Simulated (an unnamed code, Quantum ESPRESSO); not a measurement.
# The work function of Ca(100), 5 layers, one monolayer of P on bridge sites, level by level, part 2 of 6

Wanted: work functions and the surface dipole of Ca(100), 5 layers, one monolayer of P on bridge sites at several levels, with their cost.

Quantum ESPRESSO 7.5; plane-wave DFT, PBE, GBRV ultrasoft pseudopotentials; geometry and cross-check by the unnamed code with PAW datasets.

So far. Step 2 (Geometry from the unnamed code): The relaxation lowers the energy by 12 meV an atom. Held were the atoms numbered 1, 2 and 3; the forces quoted are those on the free ones.

## Step 3: Ground state

The two faces differ, so the slab has a dipole. tefield with eamp = 0 and dipfield cancel the false field of the periodic images; the ramp (emaxpos, eopreg) must lie in the vacuum. pw.x drops all symmetry for this, which costs k-points.

Level of this step: plane-wave DFT, PBE, GBRV ultrasoft pseudopotentials (Quantum ESPRESSO 7.5).

File scf.in:

```
&control
  prefix = 'scf'
  outdir = './out'
  pseudo_dir = './pseudo'
  calculation = 'scf'
  tprnfor = .true.
  tefield = .true.
  dipfield = .true.
/
&system
  ibrav = 0
  nat = 6
  ntyp = 2
  ecutwfc = 40
  ecutrho = 200
  occupations = 'smearing'
  smearing = 'mv'
  degauss = 0.02
  edir = 3
  emaxpos = 0.97
  eopreg = 0.04
  eamp = 0.0
/
&electrons
  conv_thr = 1e-07
  mixing_beta = 0.4
  electron_maxstep = 120
  mixing_mode = 'local-TF'
/
ATOMIC_SPECIES
  Ca  40.0780  ca_pbe_v1.uspp.F.UPF
  P   30.9738  p_pbe_v1.5.uspp.F.UPF
CELL_PARAMETERS angstrom
  3.94565583900000 0.00000000000000 0.00000000000000
  0.00000000000000 3.94565583900000 0.00000000000000
  0.00000000000000 0.00000000000000 30.16000000000000
ATOMIC_POSITIONS crystal
  Ca  0.000000000000 0.000000000000 0.275198939000
  Ca  0.500000000000 0.500000000000 0.367705570300
  Ca  0.000000000000 0.000000000000 0.460212201600
  Ca  0.500000000000 0.500000000000 0.549820084010
  Ca  0.000000000000 0.000000000000 0.646708357591
  P   0.500000000000 0.000000000000 0.707578353476
K_POINTS automatic
  8 8 1 0 0 0
```

Command:

```bash
> OMP_NUM_THREADS=1 mpirun -n 4 pw.x -nk 4 -in scf.in > scf.out
```

The log of the run:

```text
Program PWSCF v.7.5 starts
[citation notice left out]

     Parallel version (MPI & OpenMP), running on       4 processor cores
     Number of MPI processes:                 4
     Threads/MPI process:                     1

     MPI processes distributed on     1 nodes
[...]
Current dimensions of program PWSCF are:
     Max number of different atomic species (ntypx) = 10
     Max number of k-points (npk) =  40000
     Max angular momentum in pseudopotentials (lmaxx) =  4
     Presently no symmetry can be used with electric field

     K-points division:     npool     =       4
     Subspace diagonalization in iterative solution of the eigenvalue problem:
     a serial algorithm will be used

     G-vector sticks info
     --------------------
     sticks:   dense  smooth     PW     G-vecs:    dense   smooth      PW
     Sum         885     709    213               151477   108089   17753

     Using Slab Decomposition

     bravais-lattice index     =            0
     lattice parameter (alat)  =       7.4562  a.u.
     unit-cell volume          =    3168.5921 (a.u.)^3
     number of atoms/cell      =            6
     number of atomic types    =            2
     number of electrons       =        55.00
     number of Kohn-Sham states=           34
     kinetic-energy cutoff     =      40.0000  Ry
     charge density cutoff     =     200.0000  Ry
     scf convergence threshold =      1.0E-07
     mixing beta               =       0.4000
     number of iterations used =            8  local-TF  mixing
     Exchange-correlation=  SLA  PW   PBX  PBC
                           (   1   4   3   4   0   0   0)

     celldm(1)=   7.456209  celldm(2)=   0.000000  celldm(3)=   0.000000
     celldm(4)=   0.000000  celldm(5)=   0.000000  celldm(6)=   0.000000

     crystal axes: (cart. coord. in units of alat)
               a(1) = (   1.000000   0.000000   0.000000 )
               a(2) = (   0.000000   1.000000   0.000000 )
               a(3) = (   0.000000   0.000000   7.643850 )

     reciprocal axes: (cart. coord. in units 2 pi/alat)
               b(1) = (  1.000000  0.000000  0.000000 )
               b(2) = (  0.000000  1.000000  0.000000 )
               b(3) = (  0.000000  0.000000  0.130824 )

     PseudoPot. # 1 for Ca read from file:
     ./pseudo/ca_pbe_v1.uspp.F.UPF
     Pseudo is Ultrasoft + core correction, Zval = 10.0
     Generated by new atomic code, or converted to UPF format
     Using radial grid of  845 points,  6 beta functions with:
                l(1) =   0
                l(2) =   0
                l(3) =   1
                l(4) =   1
                l(5) =   2
                l(6) =   2
     Q(r) pseudized with  8 coefficients,  rinner =    1.500   1.500   1.500
                                                       1.500   1.500

     PseudoPot. # 2 for P  read from file:
     ./pseudo/p_pbe_v1.5.uspp.F.UPF
     Pseudo is Ultrasoft + core correction, Zval =  5.0
     Generated by new atomic code, or converted to UPF format
     Using radial grid of  903 points,  6 beta functions with:
                l(1) =   0
                l(2) =   0
                l(3) =   1
                l(4) =   1
                l(5) =   2
                l(6) =   2
     Q(r) pseudized with  8 coefficients,  rinner =    1.300   1.300   1.300
                                                       1.300   1.300

     atomic species   valence    mass     pseudopotential
     Ca               10.00    40.07800     Ca( 1.00)
     P                 5.00    30.97380     P ( 1.00)

     No symmetry found

   Cartesian axes

     site n.     atom                  positions (alat units)
         1        Ca     tau(   1) = (   0.0000000   0.0000000   2.1035793  )
         2        Ca     tau(   2) = (   0.5000000   0.5000000   2.8106861  )
         3        Ca     tau(   3) = (   0.0000000   0.0000000   3.5177929  )
         4        Ca     tau(   4) = (   0.5000000   0.5000000   4.2027421  )
         5        Ca     tau(   5) = (   0.0000000   0.0000000   4.9433415  )
         6        P      tau(   6) = (   0.5000000   0.0000000   5.4086225  )

     number of k points=    34  Marzari-Vanderbilt smearing, width (Ry)=  0.0200
                       cart. coord. in units 2pi/alat
        k(    1) = (   0.0000000   0.0000000   0.0000000), wk =   0.0312500
        k(    2) = (   0.0000000   0.1250000   0.0000000), wk =   0.0625000
        k(    3) = (   0.0000000   0.2500000   0.0000000), wk =   0.0625000
        k(    4) = (   0.0000000   0.3750000   0.0000000), wk =   0.0625000
        k(    5) = (   0.0000000  -0.5000000   0.0000000), wk =   0.0312500
        k(    6) = (   0.1250000   0.0000000   0.0000000), wk =   0.0625000
        k(    7) = (   0.1250000   0.1250000   0.0000000), wk =   0.0625000
        k(    8) = (   0.1250000   0.2500000   0.0000000), wk =   0.0625000
        k(    9) = (   0.1250000   0.3750000   0.0000000), wk =   0.0625000
        k(   10) = (   0.1250000  -0.5000000   0.0000000), wk =   0.0625000
[...]
k(   34) = (  -0.5000000  -0.5000000   0.0000000), wk =   0.0312500

     Dense  grid:   151477 G-vectors     FFT dimensions: (  36,  36, 270)

     Smooth grid:   108089 G-vectors     FFT dimensions: (  32,  32, 240)

     Initial potential from superposition of free atoms

     starting charge      54.9725, renormalised to      55.0000

     negative rho (up, down):  5.845E-05 0.000E+00

     Adding external electric field

     Computed dipole along edir(3) :
        Dipole               -0.0330 Ry au,         -0.0838 Debye
        Dipole field         -0.0001 Ry au,

        Potential amp.        0.0143 Ry
        Total length         54.7144 bohr

     Starting wfcs are   54 randomized atomic wfcs

     Self-consistent Calculation

     iteration #  1     ecut=    40.00 Ry     beta= 0.40
     Davidson diagonalization with overlap
     ethr =  1.00E-02,  avg # of iterations =  3.1

     negative rho (up, down):  1.052E-03 0.000E+00

     Adding external electric field

     Computed dipole along edir(3) :
        Dipole               -0.0941 Ry au,         -0.2391 Debye
        Dipole field         -0.0004 Ry au,

        Potential amp.        0.0408 Ry
        Total length         54.7144 bohr

[...]
iteration # 14     ecut=    40.00 Ry     beta= 0.40
[...]
Dipole               -0.5804 Ry au,         -1.4753 Debye
[...]
total energy              =    -389.99894408 Ry
     estimated scf accuracy    <       0.02491854 Ry

[...]
iteration # 19     ecut=    40.00 Ry     beta= 0.40
[...]
negative rho (up, down):  3.466E-08 0.000E+00

[...]
Dipole               -0.5629 Ry au,         -1.4308 Debye
[...]
total energy              =    -389.99939387 Ry
     estimated scf accuracy    <       0.00005862 Ry

     iteration # 20     ecut=    40.00 Ry     beta= 0.40
[...]
negative rho (up, down):  4.776E-07 0.000E+00

[...]
Dipole               -0.5585 Ry au,         -1.4195 Debye
[...]
total energy              =    -389.99940036 Ry
     estimated scf accuracy    <       0.00004448 Ry

     iteration # 21     ecut=    40.00 Ry     beta= 0.40
[...]
negative rho (up, down):  2.106E-06 0.000E+00

[...]
Dipole               -0.5612 Ry au,         -1.4265 Debye
[...]
total energy              =    -389.99941277 Ry
     estimated scf accuracy    <       0.00004571 Ry

     iteration # 22     ecut=    40.00 Ry     beta= 0.40
[...]
negative rho (up, down):  3.207E-05 0.000E+00

[...]
Dipole               -0.5591 Ry au,         -1.4212 Debye
[...]
total energy              =    -389.99941781 Ry
     estimated scf accuracy    <       0.00009437 Ry

     iteration # 23     ecut=    40.00 Ry     beta= 0.40
[...]
negative rho (up, down):  1.874E-04 0.000E+00

[...]
Dipole               -0.5564 Ry au,         -1.4143 Debye
[...]
total energy              =    -389.99941571 Ry
     estimated scf accuracy    <       0.00010542 Ry

     iteration # 24     ecut=    40.00 Ry     beta= 0.40
[...]
negative rho (up, down):  2.388E-04 0.000E+00

[...]
Dipole               -0.5561 Ry au,         -1.4135 Debye
[...]
total energy              =    -389.99941743 Ry
     estimated scf accuracy    <       0.00001617 Ry

     iteration # 25     ecut=    40.00 Ry     beta= 0.40
[...]
negative rho (up, down):  1.649E-04 0.000E+00

[...]
Dipole               -0.5568 Ry au,         -1.4151 Debye
[...]
total energy              =    -389.99941716 Ry
     estimated scf accuracy    <       0.00001724 Ry

     iteration # 26     ecut=    40.00 Ry     beta= 0.40
[...]
negative rho (up, down):  1.119E-04 0.000E+00

[...]
Dipole               -0.5570 Ry au,         -1.4158 Debye
[...]
End of self-consistent calculation

          k = 0.0000 0.0000 0.0000 ( 13595 PWs)   bands (ev):

   -42.4995 -42.0329 -41.8589 -41.8387 -40.6737 -23.5158 -23.4109 -23.4108
   -23.0402 -22.9784 -22.9617 -22.8660 -22.8111 -22.8088 -22.8059 -22.7824
   -22.7784 -21.7796 -21.6995 -21.5918  -8.5191  -3.6069  -3.0671  -2.2290
    -1.3854  -0.7047   0.3017   0.4986   0.6919   0.8353   1.0251   1.0859
     1.5943   1.6681

          k = 0.0000 0.1250 0.0000 ( 13595 PWs)   bands (ev):

   -42.4989 -42.0323 -41.8582 -41.8382 -40.6731 -23.5148 -23.4203 -23.4101
   -23.0390 -22.9887 -22.9608 -22.8644 -22.8246 -22.8075 -22.8024 -22.7910
   -22.7783 -21.7896 -21.6985 -21.5910  -8.4701  -3.4365  -2.9051  -2.0840
    -1.2665  -0.5855   0.3324   0.3398   0.6765   0.7612   0.8836   1.0636
     1.5399   1.6514

          k = 0.0000 0.2500 0.0000 ( 13559 PWs)   bands (ev):

   -42.4976 -42.0309 -41.8566 -41.8371 -40.6716 -23.5126 -23.4428 -23.4082
   -23.0363 -23.0131 -22.9584 -22.8627 -22.8479 -22.8102 -22.8040 -22.8025
   -22.7784 -21.8136 -21.6960 -21.5890  -8.3458  -2.9420  -2.4399  -1.6821
    -0.9572  -0.4054  -0.2599   0.4091   0.4951   0.7202   0.8000   1.0945
     1.2710   1.6634

          k = 0.0000 0.3750 0.0000 ( 13529 PWs)   bands (ev):

   -42.4962 -42.0294 -41.8549 -41.8361 -40.6701 -23.5103 -23.4653 -23.4063
   -23.0372 -23.0337 -22.9561 -22.8725 -22.8645 -22.8196 -22.8073 -22.8002
   -22.7788 -21.8374 -21.6935 -21.5869  -8.2116  -2.1737  -1.7403  -1.2110
    -0.9863  -0.5911  -0.2377   0.2121   0.2307   0.4902   0.7304   0.8766
     1.1838   1.4405

          k = 0.0000-0.5000 0.0000 ( 13512 PWs)   bands (ev):

   -42.4957 -42.0288 -41.8542 -41.8356 -40.6695 -23.5094 -23.4745 -23.4055
   -23.0468 -23.0332 -22.9552 -22.8809 -22.8695 -22.8185 -22.8116 -22.7985
   -22.7791 -21.8472 -21.6924 -21.5861  -8.1526  -1.4060  -1.2107  -1.1950
    -0.9058  -0.8973  -0.7518   0.1576   0.1876   0.5253   0.6421   0.7583
     1.0053   1.4488

          k = 0.1250 0.0000 0.0000 ( 13595 PWs)   bands (ev):

   -42.4989 -42.0323 -41.8582 -41.8382 -40.6730 -23.5148 -23.4202 -23.4101
   -23.0390 -22.9775 -22.9721 -22.8642 -22.8228 -22.8097 -22.8019 -22.7870
   -22.7824 -21.7787 -21.6975 -21.6049  -8.4693  -3.4370  -2.9064  -2.0821
    -1.2467  -0.6020  -0.0568   0.6181   0.7734   0.8230   1.0501   1.0596
     1.5800   1.6018

[...]
the Fermi energy is     0.1943 ev

!    total energy              =    -389.99941728 Ry
     estimated scf accuracy    <       0.00000007 Ry
     smearing contrib. (-TS)   =      -0.00136529 Ry
     internal energy E=F+TS    =    -389.99805199 Ry

     The total energy is F=E-TS. E is the sum of the following terms:
     one-electron contribution =   -1821.36692383 Ry
     hartree contribution      =     905.19921483 Ry
     xc contribution           =     -64.59271910 Ry
     ewald contribution        =     590.76114557 Ry
     electric field correction =       0.00123054 Ry

     convergence has been achieved in  26 iterations

     negative rho (up, down):  1.119E-04 0.000E+00

     Forces acting on atoms (cartesian axes, Ry/au):

     atom    1 type  1   force =    -0.00000167    0.00000011    0.00503369
     atom    2 type  1   force =    -0.00000099    0.00000162   -0.00225523
     atom    3 type  1   force =     0.00000176   -0.00000322   -0.00269893
     atom    4 type  1   force =    -0.00000016    0.00000138   -0.00011908
     atom    5 type  1   force =     0.00000021    0.00000088    0.00005751
     atom    6 type  2   force =     0.00000085   -0.00000077   -0.00001796

     Total force =     0.006142     Total SCF correction =     0.000694
     SCF correction compared to forces is large: reduce conv_thr to get better values

[...]
=------------------------------------------------------------------------------=
   JOB DONE.
=------------------------------------------------------------------------------=
[key lines of the parts left out:]
Dipole field         -0.0022 Ry au,
```

Read from the output:

- free energy: -5306.2124 eV
- Fermi energy: 0.1943 eV
- dipole along the normal: -0.2948 e·Å

The run needed 26 iterations to bring the estimated error under 1e-07 Ry; the largest force on any atom, held or free, is 0.13 eV/Å.

## Step 4: Electrostatic potential

plot_num = 11 writes the bare and Hartree potential. It leaves out exchange and correlation, which fade slowly, so it flattens close to the surface.

File pot.in:

```
&inputpp
  prefix = 'scf'
  outdir = './out'
  filplot = 'pot.dat'
  plot_num = 11
/
```

Command:

```bash
> OMP_NUM_THREADS=1 mpirun -n 4 pp.x -in pot.in > pot.out
```

The log of the run:

```text
[banner, memory and clock lines left out]
Program POST-PROC v.7.5 starts

          URL

     ./out/scf.save/

     IMPORTANT: XC functional enforced from input :
     Exchange-correlation= PBE
                           (   1   4   3   4   0   0   0)
     Any further DFT definition will be discarded
     Please, verify this is what you really want

     negative rho (up, down):  1.119E-04 0.000E+00

     Adding external electric field

     Computed dipole along edir(3) :
        Dipole               -0.5570 Ry au,         -1.4158 Debye
        Dipole field         -0.0022 Ry au,

        Potential amp.        0.2417 Ry
        Total length         54.7144 bohr

     Calling punch_plot, plot_num =  11

     Adding external electric field

     Computed dipole along edir(3) :
        Dipole               -0.5570 Ry au,         -1.4158 Debye
        Dipole field         -0.0022 Ry au,

        Potential amp.        0.2417 Ry
        Total length         54.7144 bohr

     Writing data to file  pot.dat
     Message from routine chdens:
     namelist plot not found or invalid, exiting
```

Numbers from this step:

- work function of the upper face: 6.191 eV
- slope of the potential above: 2.47e-5 eV/Å
- upper vacuum line continued to the top atoms, over the Fermi level: 6.191 eV
- work function of the lower face: 2.764 eV
- slope of the potential below: -0.001578 eV/Å
- lower vacuum line continued to the bottom atoms, over the Fermi level: 2.755 eV

The potential energy, planar mean oscillates, so the rows of the table below give means over windows of 1 Å about each position, cut where the curve ends. Its maxima inside the range that stand out by 2 % of the span (Å: eV): 9.7: 0.792, 12.5: 0.735, 15.2: 0.512, 18.1: 0.835, 20.4: 0.231, 28.1: 6.19. Its minima: 8.3: -9.59, 11.1: -9.22, 13.9: -9.20, 16.5: -9.26, 19.4: -8.53, 21.3: -5.05.

Electrostatic potential energy of an electron, with the sawtooth; zero at the Fermi level. The potential energy, planar mean by z; means over each step:

z (Å), potential energy, planar mean (eV) and a bar from the least value:
```
        0       3.03 #######################
        1       2.77 ######################
        2       2.76 ######################
        3       2.76 ######################
        4       2.76 ######################
        5       2.70 ######################
        6       2.36 ######################
        7       0.58 ##################
        8      -6.75 #
        9      -2.98 ##########
       10      -0.21 ################
       11      -7.34 
       12      -1.22 ##############
       13      -1.41 #############
       14      -7.23 
       15      -0.31 ################
       16      -4.01 #######
       17      -5.46 ####
       18       0.46 #################
       19      -4.37 #######
       20      -3.82 ########
       21      -2.79 ##########
       22       1.33 ###################
       23       5.84 #############################
       24       6.17 ##############################
       25       6.19 ##############################
       26       6.19 ##############################
       27       6.19 ##############################
       28       6.19 ##############################
       29       6.10 ##############################
       30       4.72 ###########################
```

Electrostatic potential energy in the ca plane at fractional y = 0.000, with atoms of Ca and P within 0.2 Å of it. With pseudopotentials it is smooth inside the atoms' cores, unlike the true potential.

Ten even steps from '0' (-74 eV) to '9' (6 eV), each cell a mean:
```
98720048899999998740037999999999999999999999
98864578999999999875568999999999999999999999
99888889999999999988888877899999999999999999
99999999999999999999998622589999999999999999
99999999999999999999998300279999999999999999
99999999999999999999998400489999999999999999
99988899999999999998898765799999999999999999
99876788999999999887788888999999999999999999
98741268999999999852148999999999999999999999
98610037899999998730027899999999999999999999
```
Columns run along c (16.0 Å, from fractional 0.41 to 0.94 of the cell; values clipped at the 3rd and 97th percentile), rows up along a (3.9 Å). Atoms in or near the plane, at fractional coordinates: Ca at (0.46, 0.00), Ca at (0.65, 0.00), P at (0.71, 0.50).

The vacuum is flat to 1.6 meV/Å, so its level is well defined. Inside the slab the curve depends on the local part of the pseudopotentials; only the vacuum level has a meaning of its own.

## Step 5: Planar and running averages

average.x takes the planar mean and smooths it over a window of one repeat.

File avg.in:

```
1
pot.dat
1.0
432
3
5.2723358877
```

Command:

```bash
> OMP_NUM_THREADS=1 average.x < avg.in > avg.out
```

The log of the run:

```text
[banner, memory and clock lines left out]
Program AVERAGE v.7.5 starts

          URL

     Reading header from file  pot.dat
     Reading data from file  pot.dat
     Output written to file avg.dat

[...]
```

Numbers from this step:

* average.x's running mean inside the slab, on the run's own zero: -3.017 eV
* mean potential by an exact Fourier window inside the slab, on the run's own zero: -3.018 eV

The potential energy (planar mean) oscillates, so the rows of the table below give means over windows of 2.79 Å about each position, cut where the curve ends. Its maxima inside the range that stand out by 2 % of the span (Å: eV): 9.7: 0.793, 12.5: 0.737, 15.2: 0.517, 18.0: 0.842, 20.5: 0.255, 29.2: 6.20. Its minima: 8.3: -9.61, 11.1: -9.24, 13.9: -9.21, 16.6: -9.29, 19.5: -8.59, 21.3: -5.06.

Electrostatic potential energy of an electron, with the sawtooth; zero at the Fermi level; window 2.7900 Å. Table of potential energy by z; means over each step:

```csv
z (Å),planar mean (eV),running mean (eV)
1.40,2.81,3.05
4.19,2.73,2.69
6.98,-1.02,-0.800
9.77,-3.25,-3.29
12.56,-3.21,-3.21
15.35,-3.59,-3.41
18.14,-2.67,-2.88
20.93,-2.11,-1.59
23.72,5.97,5.34
26.51,6.19,6.19
29.30,5.74,5.43
```

Where the running mean is not flat inside, average.x's window, rounded to the grid, doesn't match the spacings there.

(Part 2 of 6 ends here.)

[Logs are printed without paths, hosts, clocks, repeated set-up lines and the standing remarks that a program may print on its own settings, such as how far it seeks lower states.]

[Hosts, paths, dates, database ids (printed as entryN), source tags and the programs' standing remarks are cut or masked in the printed files.]

[Maps of the electrostatic potential energy from the unnamed code leave out the sawtooth potential of an applied field or a dipole correction, so their vacuum need not be flat; planar profiles and work functions include it.]
